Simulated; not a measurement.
# LiYTeSe: complex band structure

Aim: relax a made-up compound, LiYTeSe, and see how good a tunnel barrier it would be. It is built by putting Te for part of the Se in the LiYSe2 structure of space group R-3m, with the volume rescaled by atomic radii. The parent structure comes from the Materials Project.

Main program and level: unnamed code; PBE DFT, plane waves, PAW files, in the first sound run; inputs show where later runs differ.

The structure was built from a prototype and need not be the compound's stable phase.

### Step 1. The structure

It takes space group R3m (No. 160, trigonal). Conventional cell: a = 4.133 Å, b = 4.133 Å, c = 19.712 Å, α = 90.00°, β = 90.00°, γ = 120.00°. Nearest to Li lie 3 Se at 2.88 Å and 3 Te at 2.88 Å. Y has 3 Te at 2.91 Å and 3 Se at 2.91 Å nearest. Nearest to Se lie 3 Li at 2.88 Å and 3 Y at 2.91 Å. Te has 3 Li at 2.88 Å and 3 Y at 2.91 Å nearest. It derives from LiYSe2. Te for part of the Se in the LiYSe2 structure of space group R-3m. Farther neighbours and most contacts between anions are not listed.

### Step 2. Cell and atoms at rest

The substituted atoms don't fit the parent's cell, so cell and atoms relax together. A small smearing keeps the run stable in case the gap closes on the way.

File input.yaml:

```yaml
crystal:
  lattice:
    - [2.0663319922, 1.1929973319, 6.57052754]
    - [-2.0663319922, 1.1929973319, 6.57052754]
    - [0.0, -2.3859946639, 6.57052754]
  atoms:
    - { symbol: Li, position: [0.5, 0.5, 0.5] }
    - { symbol: "Y", position: [0.0, 0.0, 0.0] }
    - { symbol: Se, position: [0.75108228, 0.75108228, 0.75108228] }
    - { symbol: Te, position: [0.24891772, 0.24891772, 0.24891772] }
kpoints:
  mp_grid: { grid: [6, 6, 6] }
scf:
  occupations: { method: gaussian, width: 0.03 }
hamiltonian:
  xc: pbe
output:
  forces: true
  stress: true
relax:
  f_tol: 0.02
  max_steps: 60
  cell: {}
```

Started as:

```sh
$ dft run input.yaml --threads 2 --pin off --max-ram 4096MiB --backend cpu --events-out ev --progress --plain --runs-dir out
```

Numbers of over 12 decimals in the logs are rounded to 6 here.

What it wrote:

```text
basis.fft_grid_basis auto: the FFT boxes are laid along the combinations [[1, 0, -1], [0, 1, -1], [0, 0, 1]] of the cell's own vectors, 4.133, 4.133 and 6.990 Å long. The dense box has 30×30×48 points. Along the cell's own vectors, as sized, it would have 48×48×48, 2.56 times as many. Of the 6 symmetry operations that the crystal satisfies within crystal.symmetry.tolerance (time reversal apart; of a slab, those that  [...]
Engine: dft, aarch64-unknown-linux-gnu
Pseudopotentials: kind: paw
Pseudopotential: Li, paw, valence charge 3, recommended cutoff 420 eV (normal), Li.paw
Pseudopotential: Y, paw, valence charge 11, recommended cutoff 420 eV (normal), Y.paw
Pseudopotential: Se, paw, valence charge 16, recommended cutoff 420 eV (normal), Se.paw
Pseudopotential: Te, paw, valence charge 16, recommended cutoff 420 eV (normal), Te.paw
Functional definition: PBE
  parameter kappa = 0.804
  parameter beta = 0.066725
  exchange = pbe_x(kappa = kappa, mu = beta*pi^2/3)
  correlation = pbe_c(beta = beta)
Crystal: 4 atoms, lattice volume = 97.183 Å³
Basis set: ecut = 420 eV, 1887 PW (Γ), FFT grids on a1−a3, a2−a3, a3, exchange–correlation on 60×60×96 points (8 copies of the dense FFT grid, shifted against one another)
Bands: 28, of which v1, the nominal top of the filled ones, is band 23 counted from 1 (22 counted from 0)
Symmetry: 6 space group operations
Space group: R3m (ITA 160), of the structure as read, at distance tolerance 4.6e-5 Å
k-points: 32 of 216 (time reversal used)
Non-local potential: Li, projectors of the file, l = 0: 3, l = 1: 2, l = 2: 1
Non-local potential: Y, projectors of the file, l = 0: 3, l = 1: 2, l = 2: 2, l = 3: 1
Non-local potential: Se, projectors of the file, l = 0: 2, l = 1: 2, l = 2: 3, l = 3: 1
Non-local potential: Te, projectors of the file, l = 0: 2, l = 1: 2, l = 2: 2, l = 3: 2
PAW form: soft (Blöchl's): semilocal exchange-correlation on the pseudo side does not see the compensation charge
PAW one-centre angular grid: Li, 110 points (default); XC on 64 Gauss nodes
PAW one-centre angular grid: Y, 590 points (default); XC on 64 Gauss nodes
PAW one-centre angular grid: Se, 590 points (default); XC on 64 Gauss nodes
PAW one-centre angular grid: Te, 590 points (default); XC on 64 Gauss nodes
Initial density: superposition of atomic densities (neutral atoms: chi_scale 0, normalization atom), corrected by the library's trained network
Initial wavefunctions: pseudopotential atomic-orbital guess
Functional: x = pbe(κ = 0.804, μ = 0.219515), c = pbe(β = 0.066725)
SCF iter   1: F=—  HF=-16508.169019 eV  |F-HF|=—  |Δ(HF+E_count)|=         —  Δρ=7.99e-4  dr2=1.07e-3  ethr=1.77e-3  ⟨swp⟩=6.7  Hψ=4139  notcnv=0
preconditioner: auto → Resta (q_TF=auto, 2.409 Å⁻¹)  ε∞=4.6  [insulator: Δε(μ)=1.054 eV  Ē_g=7.894 eV  σ=0.030 eV  W_gap=1.00  n_scr=28 (ndim 8)  ℏωp=15.1 eV  f_vac=0.000  D(μ)=0.00/eV (n_scr^D=0)  ε∞_Penn≈4.6]
SCF iter   2: F=—  HF=-16508.168061 eV  |F-HF|=—  |Δ(HF+E_count)|=   9.58e-4  Δρ=4.58e-4  dr2=2.56e-4  ethr=2.33e-6  ⟨swp⟩=2.4  Hψ=1984  notcnv=0  defer=4
SCF iter   3: F=—  HF=-16508.168122 eV  |F-HF|=—  |Δ(HF+E_count)|=   6.08e-5  Δρ=1.77e-4  dr2=3.49e-5  ethr=5.57e-7  ⟨swp⟩=2.0  Hψ=1376  notcnv=0  defer=4
SCF iter   4: F=—  HF=-16508.168142 eV  |F-HF|=—  |Δ(HF+E_count)|=   2.04e-5  Δρ=6.50e-5  dr2=3.96e-6  ethr=7.58e-8  ⟨swp⟩=2.0  Hψ=1600  notcnv=0  defer=4
SCF iter   5: F=—  HF=-16508.168143 eV  |F-HF|=—  |Δ(HF+E_count)|=   1.26e-6  Δρ=2.16e-5  dr2=5.30e-7  ethr=8.62e-9  ⟨swp⟩=2.0  Hψ=1376  notcnv=0  defer=4
SCF iter   6: F=-16508.168143 eV  HF=-16508.168143 eV  |F-HF|=2.99e-8  |Δ(HF+E_count)|=   4.39e-8  Δρ=6.39e-6  dr2=5.60e-8  ethr=2.17e-10  ⟨swp⟩=5.0  Hψ=3413  notcnv=0
SCF 1 converged in 6 iterations: F = -16508.168143 eV  dr2 = 5.60e-8
  greatest PAW one-centre occupation: 1.000 electrons in one spin orbital (limit 2), on the Se atom at site 2 (counted from 0), in its partial waves of l = 2
relax step   1: F+E_penalty+E_count = -16508.16814335 eV  Δ(F+E_penalty+E_count) = +0.000e0 eV  max|allowed force component| = 1.786e0 eV/Å  Δτ_max = 0.0000 Å  P = +4.394 GPa  Ω = 97.183 Å³  (6 SCF iters, dr2 threshold 1.00e-7 eV, accepted)
Crystal: 4 atoms, lattice volume = 101.837 Å³
Basis set: ecut = 420 eV, 1961 PW (Γ), FFT grids on a1−a3, a2−a3, a3, exchange–correlation on 60×60×96 points (8 copies of the dense FFT grid, shifted against one another)
Initial density: handed on by an earlier stage of this run
Initial wavefunctions: those handed on with the density
iter 1 solved again at ethr=4.46e-4 eV; its pass at ethr=3.10e-3 eV (dr2=2.05e-1 eV) is discarded
SCF iter   1: F=—  HF=-16508.383420 eV  |F-HF|=—  |Δ(HF+E_count)|=         —  Δρ=1.07e-2  dr2=2.04e-1  ethr=4.46e-4  ⟨swp⟩=1.0  Hψ=4965  notcnv=0
preconditioner: auto → Resta (q_TF=auto, 2.390 Å⁻¹)  ε∞=4.6  [insulator: Δε(μ)=1.015 eV  Ē_g=7.762 eV  σ=0.030 eV  W_gap=1.00  n_scr=28 (ndim 8)  ℏωp=14.7 eV  f_vac=0.000  D(μ)=0.00/eV (n_scr^D=0)  ε∞_Penn≈4.6]
SCF iter   2: F=—  HF=-16508.345650 eV  |F-HF|=—  |Δ(HF+E_count)|=   3.78e-2  Δρ=4.93e-3  dr2=2.47e-2  ethr=4.44e-4  ⟨swp⟩=2.6  Hψ=1200  notcnv=0
SCF iter   3: F=—  HF=-16508.343715 eV  |F-HF|=—  |Δ(HF+E_count)|=   1.93e-3  Δρ=1.50e-3  dr2=1.96e-3  ethr=5.37e-5  ⟨swp⟩=3.0  Hψ=1493  notcnv=0
SCF iter   4: F=—  HF=-16508.344297 eV  |F-HF|=—  |Δ(HF+E_count)|=   5.82e-4  Δρ=3.87e-4  dr2=2.63e-4  ethr=4.27e-6  ⟨swp⟩=2.0  Hψ=1637  notcnv=0
SCF iter   5: F=—  HF=-16508.344266 eV  |F-HF|=—  |Δ(HF+E_count)|=   3.13e-5  Δρ=1.76e-4  dr2=5.62e-5  ethr=5.72e-7  ⟨swp⟩=2.0  Hψ=1632  notcnv=0
SCF iter   6: F=—  HF=-16508.344280 eV  |F-HF|=—  |Δ(HF+E_count)|=   1.46e-5  Δρ=4.40e-5  dr2=3.59e-6  ethr=1.22e-7  ⟨swp⟩=2.0  Hψ=1120  notcnv=0
SCF iter   7: F=-16508.344281 eV  HF=-16508.344281 eV  |F-HF|=1.59e-8  |Δ(HF+E_count)|=   4.11e-7  Δρ=1.20e-5  dr2=2.37e-7  ethr=8.70e-10  ⟨swp⟩=3.5  Hψ=3924  notcnv=0
SCF 2 converged in 7 iterations: F = -16508.344281 eV  dr2 = 2.37e-7
relax step   2: F+E_penalty+E_count = -16508.34428088 eV  Δ(F+E_penalty+E_count) = -1.761e-1 eV  max|allowed force component| = 7.730e-1 eV/Å  Δτ_max = 0.1949 Å  P = +0.010 GPa  Ω = 101.837 Å³  energy of the carried Pulay correction = -3.055e-4 eV  (7 SCF iters, dr2 threshold 4.00e-7 eV, accepted)
Crystal: 4 atoms, lattice volume = 105.327 Å³
Basis set: ecut = 420 eV, 2051 PW (Γ), FFT grids on a1−a3, a2−a3, a3, exchange–correlation on 60×60×96 points (8 copies of the dense FFT grid, shifted against one another)
iter 1 solved again at ethr=5.51e-5 eV; its pass at ethr=3.10e-3 eV (dr2=2.54e-2 eV) is discarded
SCF iter   1: F=—  HF=-16508.403258 eV  |F-HF|=—  |Δ(HF+E_count)|=         —  Δρ=5.76e-3  dr2=2.56e-2  ethr=5.51e-5  ⟨swp⟩=1.9  Hψ=4880  notcnv=0
preconditioner: auto → Resta (q_TF=auto, 2.376 Å⁻¹)  ε∞=4.6  [insulator: Δε(μ)=1.211 eV  Ē_g=7.629 eV  σ=0.030 eV  W_gap=1.00  n_scr=28 (ndim 8)  ℏωp=14.5 eV  f_vac=0.001  D(μ)=0.00/eV (n_scr^D=0)  ε∞_Penn≈4.6]
SCF iter   2: F=—  HF=-16508.397058 eV  |F-HF|=—  |Δ(HF+E_count)|=   6.20e-3  Δρ=2.79e-3  dr2=6.05e-3  ethr=5.51e-5  ⟨swp⟩=2.0  Hψ=1235  notcnv=0
SCF iter   3: F=—  HF=-16508.396052 eV  |F-HF|=—  |Δ(HF+E_count)|=   1.01e-3  Δρ=4.68e-4  dr2=2.99e-4  ethr=1.32e-5  ⟨swp⟩=2.0  Hψ=1792  notcnv=0
SCF iter   4: F=—  HF=-16508.396069 eV  |F-HF|=—  |Δ(HF+E_count)|=   1.75e-5  Δρ=2.17e-4  dr2=7.56e-5  ethr=6.51e-7  ⟨swp⟩=2.0  Hψ=1624  notcnv=0
SCF iter   5: F=—  HF=-16508.396062 eV  |F-HF|=—  |Δ(HF+E_count)|=   7.37e-6  Δρ=6.28e-5  dr2=7.19e-6  ethr=1.64e-7  ⟨swp⟩=2.0  Hψ=1632  notcnv=0
SCF iter   6: F=—  HF=-16508.396064 eV  |F-HF|=—  |Δ(HF+E_count)|=   1.87e-6  Δρ=2.00e-5  dr2=6.03e-7  ethr=1.56e-8  ⟨swp⟩=2.0  Hψ=1632  notcnv=0
SCF iter   7: F=-16508.396064 eV  HF=-16508.396064 eV  |F-HF|=2.21e-8  |Δ(HF+E_count)|=   6.41e-8  Δρ=5.63e-6  dr2=6.20e-8  ethr=8.70e-10  ⟨swp⟩=4.8  Hψ=3283  notcnv=0
SCF 3 converged in 7 iterations: F = -16508.396064 eV  dr2 = 6.20e-8
relax step   3: F+E_penalty+E_count = -16508.39606383 eV  Δ(F+E_penalty+E_count) = -5.178e-2 eV  max|allowed force component| = 1.402e-1 eV/Å  Δτ_max = 0.0986 Å  P = -0.329 GPa  Ω = 105.327 Å³  energy of the carried Pulay correction = -5.255e-4 eV  (7 SCF iters, dr2 threshold 4.00e-7 eV, accepted)
[...]
relax step   4: F+E_penalty+E_count = -16508.40232030 eV  Δ(F+E_penalty+E_count) = -6.256e-3 eV  max|allowed force component| = 4.847e-2 eV/Å  Δτ_max = 0.0281 Å  P = -0.178 GPa  Ω = 104.361 Å³  energy of the carried Pulay correction = -4.654e-4 eV  (6 SCF iters, dr2 threshold 4.00e-7 eV, accepted)
[...]
relax step   5: F+E_penalty+E_count = -16508.40333965 eV  Δ(F+E_penalty+E_count) = -1.019e-3 eV  max|allowed force component| = 2.878e-2 eV/Å  Δτ_max = 0.0141 Å  P = +0.033 GPa  Ω = 103.922 Å³  energy of the carried Pulay correction = -4.379e-4 eV  (5 SCF iters, dr2 threshold 1.47e-7 eV, accepted)
[...]
relax step   6: F+E_penalty+E_count = -16508.40391827 eV  Δ(F+E_penalty+E_count) = -5.786e-4 eV  max|allowed force component| = 7.028e-3 eV/Å  Δτ_max = 0.0213 Å  P = +0.006 GPa  Ω = 103.891 Å³  energy of the carried Pulay correction = -4.359e-4 eV  (6 SCF iters, dr2 threshold 5.18e-8 eV, accepted)
Basis set: ecut = 420 eV, 1973 PW (Γ), FFT grids on a1−a3, a2−a3, a3, exchange–correlation on 60×60×100 points (8 copies of the dense FFT grid, shifted against one another)
Initial wavefunctions: pseudopotential atomic-orbital guess (no wavefunctions were taken with the density)
iter 1 solved again at ethr=2.45e-7 eV; its pass at ethr=3.10e-3 eV (dr2=1.13e-4 eV) is discarded
SCF iter   1: F=—  HF=-16508.400413 eV  |F-HF|=—  |Δ(HF+E_count)|=         —  Δρ=4.83e-4  dr2=6.31e-6  ethr=2.45e-7  ⟨swp⟩=3.9  Hψ=6414  notcnv=0
preconditioner: auto → Resta (q_TF=auto, 2.382 Å⁻¹)  ε∞=4.6  [insulator: Δε(μ)=1.096 eV  Ē_g=7.660 eV  σ=0.030 eV  W_gap=1.00  n_scr=28 (ndim 8)  ℏωp=14.6 eV  f_vac=0.000  D(μ)=0.00/eV (n_scr^D=0)  ε∞_Penn≈4.6]
SCF iter   2: F=—  HF=-16508.403329 eV  |F-HF|=—  |Δ(HF+E_count)|=   2.92e-3  Δρ=2.44e-4  dr2=1.37e-6  ethr=1.37e-8  ⟨swp⟩=2.0  Hψ=1222  notcnv=0
SCF iter   3: F=—  HF=-16508.404293 eV  |F-HF|=—  |Δ(HF+E_count)|=   9.64e-4  Δρ=2.80e-5  dr2=4.15e-8  ethr=2.98e-9  ⟨swp⟩=2.0  Hψ=1472  notcnv=0
SCF iter   4: F=—  HF=-16508.404305 eV  |F-HF|=—  |Δ(HF+E_count)|=   1.25e-5  Δρ=1.87e-6  dr2=5.51e-9  ethr=9.01e-11  ⟨swp⟩=2.0  Hψ=1623  notcnv=0
SCF iter   5: F=—  HF=-16508.404305 eV  |F-HF|=—  |Δ(HF+E_count)|=   1.86e-8  Δρ=7.34e-7  dr2=1.08e-9  ethr=1.20e-11  ⟨swp⟩=2.0  Hψ=1632  notcnv=0
SCF iter   6: F=—  HF=-16508.404305 eV  |F-HF|=—  |Δ(HF+E_count)|=   1.55e-9  Δρ=2.98e-7  dr2=1.66e-10  ethr=2.34e-12  ⟨swp⟩=2.0  Hψ=1632  notcnv=0
SCF iter   7: F=-16508.404305 eV  HF=-16508.404305 eV  |F-HF|=0.00e0  |Δ(HF+E_count)|=  1.09e-10  Δρ=7.04e-8  dr2=5.75e-12  ethr=1.00e-12  ⟨swp⟩=5.0  Hψ=3420  notcnv=0
SCF 7 converged in 7 iterations: F = -16508.404305 eV  dr2 = 5.75e-12
relax step   7: F+E_penalty+E_count = -16508.40430505 eV  Δ(F+E_penalty+E_count) = -3.868e-4 eV  max|allowed force component| = 7.052e-3 eV/Å  Δτ_max = 0.0000 Å  P = +0.004 GPa  Ω = 103.891 Å³  stress off target by 1.83e-2 GPa  SCF on the basis re-selected at this cell (its energy is not comparable with the rows above)  (7 SCF iters)
basis re-selected at this cell: Δ(F+E_penalty+E_count) = -3.868e-4 eV, ΔP = -0.002 GPa vs the last step (what re-selecting the basis moved, of the pressure what is left beyond the Pulay correction that the steps carried, after the strain that the cell walked since its last selection, with what the two solves' SCF thresholds leave and, on support functions, any second-order correction that the steps lacked; it is no measure of the basis error at this ecutwfc). The dense FFT grid was sized anew with the basis: this SCF ran on 30×30×50 points, the steps before it on 30×30×48, so part of this shift can come from that change (see relax.cell in the input reference). [rest of the remark cut]
SCF converged after 7 iterations
Free energy (F): -16508.404305 eV
Harris-Foulkes:  -16508.404305 eV  (|F-HF|=0.00e0)
Internal energy: -16508.404305 eV  (E = F + TS)
E sigma→0 (E₀):  -16508.404305 eV
Fermi energy:    8.120764 eV
--- Per-component energies (eV) ---
  E_band       = -858.184041
  E_kinetic    = 626.457421
  E_local      = -4730.285277  (includes V_loc(G=0)·N_el)
  E_nonlocal   = -890.046955
  E_hartree    = 2390.196676
  E_xc         = -414.337774
  E_vxc        = -417.605325  (∫ρ·V_xc dr)
  E_paw        = -9420.086627  (= ΣΔE_a)
  E_vpaw       = -227.096497  (= ΣTr[D̂ρ^β])
  E_aug_tail   = -0.000798  (compensation charges beyond the density's cutoff)
  E_ewald      = -4070.300971
  E_smearing   = -0.000000  (= −TS)
  E_closure    = 0.000000  (closes the sum)
  Σ components = -16508.404305   (vs F -16508.404305, Δ=0.00e0)
--- Forces (eV/Å), atoms counted from 1 ---
  atom   1  Li     0.00000000     0.00000000    -0.00693769
  atom   2  Y      0.00000000     0.00000000    -0.00234579
  atom   3  Se     0.00000000    -0.00000000     0.00223092
  atom   4  Te     0.00000000    -0.00000000     0.00705239
  max |Σ_I F_I| component: 1.69e-7 eV/Å
--- Stress (GPa, compression-positive) ---
        0.014489       0.000000       0.000000
        0.000000       0.014489       0.000000
        0.000000       0.000000      -0.018260
  P = ⅓ Tr σ = 0.0036 GPa (0.036 kbar)
--- Relaxed structure (6 steps of the walk, 6 accepted, 1 SCFs on fresh bases) ---
  F+E_penalty+E_count = -16508.40430505 eV   max|allowed force component| = 7.052e-3 eV/Å   (the final SCF, on the basis selected at the relaxed cell)
  cell:  # Å, volume = 103.8908 Å³
    - [2.101584, 1.213350, 6.790361]
    - [-2.101584, 1.213350, 6.790361]
    - [0, -2.426700, 6.790361]
  atoms:
    - { symbol: Li, position: [0.496481, 0.496481, 0.496481] }
    - { symbol: Y, position: [0.00666529, 0.00666529, 0.00666529] }
    - { symbol: Se, position: [0.749514, 0.749514, 0.749514] }
    - { symbol: Te, position: [0.247340, 0.247340, 0.247340] }
```

The job ended after 23 s (2 threads of Arm Neoverse V2, shared host; peak memory 0.41 GiB).

The steps of the relaxation:

| step | energy less that of the first step (eV) | largest force component (eV/Å) | pressure (GPa) | volume (Å³) |
| --- | --- | --- | --- | --- |
| 1 | 0.0000 | 1.7864 | 4.39 | 97.18 |
| 2 | -0.1761 | 0.7730 | 0.01 | 101.84 |
| 3 | -0.2279 | 0.1402 | -0.33 | 105.33 |
| 4 | -0.2342 | 0.0485 | -0.18 | 104.36 |
| 5 | -0.2352 | 0.0288 | 0.03 | 103.92 |
| 6 | -0.2358 | 0.0070 | 0.01 | 103.89 |
| 7* | -0.2362 | 0.0071 | 0.00 | 103.89 |

Relaxation steps marked * repeat the geometry before them on a plane-wave basis chosen anew for their cell, so energy and pressure can jump there.

Forces are held to the 6 operations that the run works with; a distortion that breaks them can't arise in this run.

| conventional cell, symmetrised | before | after | change |
| --- | --- | --- | --- |
| a (Å) | 4.133 | 4.203 | +1.7 % |
| b (Å) | 4.133 | 4.203 | +1.7 % |
| c (Å) | 19.712 | 20.371 | +3.3 % |
| volume (Å³/atom) | 24.30 | 25.97 | +6.9 % |

The atoms that moved most (Å, as changes of fractional coordinates times the final cell):

| atom | dx | dy | dz | length |
| --- | --- | --- | --- | --- |
| Y2 | 0.000 | 0.000 | 0.136 | 0.136 |
| Li1 | 0.000 | 0.000 | -0.072 | 0.072 |
| Te4 | 0.000 | 0.000 | -0.032 | 0.032 |
| Se3 | 0.000 | 0.000 | -0.032 | 0.032 |

Final coordinates:

```cif
data_structure
_symmetry_space_group_name_H-M 'P 1'
_symmetry_Int_Tables_number 1
_cell_length_a 7.2110
_cell_length_b 7.2110
_cell_length_c 7.2110
_cell_angle_alpha 33.889
_cell_angle_beta 33.889
_cell_angle_gamma 33.889
_cell_volume 103.89
loop_
_atom_site_label
_atom_site_type_symbol
_atom_site_fract_x
_atom_site_fract_y
_atom_site_fract_z
_atom_site_occupancy
Li1 Li 0.49648 0.49648 0.49648 1
Y2 Y 0.00667 0.00667 0.00667 1
Se3 Se 0.74951 0.74951 0.74951 1
Te4 Te 0.24734 0.24734 0.24734 1
```

Numbers from this step:

* free energy: -16508.4043 eV
* Fermi energy: 8.121 eV
* pressure: 0.003573 GPa

The largest force component on a free atom ends at 0.0071 eV/Å.

### Step 3. The bulk crystal and its band edges

The energy window and the wavevectors of the next steps follow from the band edges, so these are searched first, off the mesh as well.

File input.yaml:

```yaml
crystal:
  lattice:
    - [2.1015842436, 1.2133502288, 6.7903613958]
    - [-2.1015842436, 1.2133502288, 6.7903613958]
    - [0.0, -2.4267004576, 6.7903613958]
  atoms:
    - { symbol: Li, position: [0.496481199, 0.496481199, 0.496481199] }
    - { symbol: "Y", position: [0.0066652878, 0.0066652878, 0.0066652878] }
    - { symbol: Se, position: [0.7495140025, 0.7495140025, 0.7495140025] }
    - { symbol: Te, position: [0.2473395107, 0.2473395107, 0.2473395107] }
kpoints:
  mp_grid: { grid: [6, 6, 6] }
  band_path: { path: [VBM, CBM], npoints: 30 }
scf:
  occupations: { method: fixed }
hamiltonian:
  xc: pbe
output:
  eigenvalues: true
  write_potential: true
  write_density: true
  volumetric_format: npy
```

What it wrote:

```text
[...]
Crystal: 4 atoms, lattice volume = 103.891 Å³
Basis set: ecut = 420 eV, 1973 PW (Γ), FFT grids on a1−a2, a2, −a2+a3
Bands: 28, of which v1, the nominal top of the filled ones, is band 23 counted from 1 (22 counted from 0)
Symmetry: 6 space group operations
[...]
k-points: 32 of 216 (time reversal used)
[...]
SCF iter   1: F=—  HF=-16508.405329 eV  |F-HF|=—  |Δ(HF+E_count)|=         —  Δρ=8.90e-4  dr2=1.82e-3  ethr=1.77e-3  ⟨swp⟩=5.0  Hψ=3407  notcnv=0  defer=63
[...]
SCF iter   7: F=-16508.404307 eV  HF=-16508.404307 eV  |F-HF|=3.59e-9  |Δ(HF+E_count)|=   2.69e-8  Δρ=2.16e-6  dr2=7.41e-9  ethr=2.17e-10  ⟨swp⟩=9.9  Hψ=3677  notcnv=0
SCF 1 converged in 7 iterations: F = -16508.404307 eV  dr2 = 7.41e-9
[...]
NSCF: frozen V_eff on 32 k-points
[...]
SCF converged after 7 iterations
Free energy (F): -16508.404307 eV
[...]
Internal energy: -16508.404307 eV  (E = F + TS)
E sigma→0 (E₀):  -16508.404307 eV
Fermi energy:    7.573462 eV
[...]
--- Band table (eV; the first three rows and the last of 32) ---
  k-point 0: bands = [... 19 lower, 5.5596, 7.3233, 7.5735, 7.5735, 9.8101, 9.8101, 10.0783, 10.4421, ... 1 higher]
  k-point 1: bands = [... 19 lower, 5.5473, 6.3396, 7.1116, 7.2100, 9.6521, 10.2942, 10.3310, 10.9984, ... 1 higher]
  k-point 2: bands = [... 19 lower, 4.9756, 5.4425, 6.2754, 6.8485, 9.3333, 10.9219, 10.9588, 11.6482, ... 1 higher]
  k-point 31: bands = [... 19 lower, 5.6138, 5.6138, 7.4479, 7.4479, 9.8336, 9.8336, 9.8804, 11.6382, ... 1 higher]
```

It took 14 s on 2 threads; peak memory 0.38 GiB; 27 s of CPU time.

The column dr2 measures how far the density is from self-consistency, as an energy; F and HF (Harris–Foulkes) agree once it is small.

Numbers from this step:

```yaml
fermi_energy: 7.573 eV
gap_on_the_k_mesh: 1.095 eV
gap_on_path: 1.095 eV, by band count; negative where bands overlap
direct_gap_on_path: 2.190 eV
edge_places_on_path: 0, 0.9165 1/A along the path
```

Electronic bands along the path, in eV, zero at the Fermi level (highest filled level under fixed occupations); v1 is the highest filled band, c1 the lowest empty one:

| point | v4 | v3 | v2 | v1 | c1 | c2 | c3 | c4 |
| --- | --- | --- | --- | --- | --- | --- | --- | --- |
| VBM | -2.01 | -0.25 | 0.00 | 0.00 | 2.24 | 2.24 | 2.50 | 2.87 |
| halfway | -2.10 | -2.06 | -0.71 | -0.56 | 1.86 | 2.80 | 2.97 | 3.98 |
| CBM | -2.06 | -1.65 | -1.31 | -1.09 | 1.09 | 3.46 | 3.69 | 3.75 |

The searched edges give 1.09 eV, as on the mesh.

(Part 1 of 3 ends here.)

[Logs are printed without paths, hosts, clocks, repeated set-up lines and the standing remarks that a program may print on its own settings, such as how far it seeks lower states.]

[Hosts, paths, dates, database ids (printed as entryN), source tags and the programs' standing remarks are cut or masked in the printed files.]
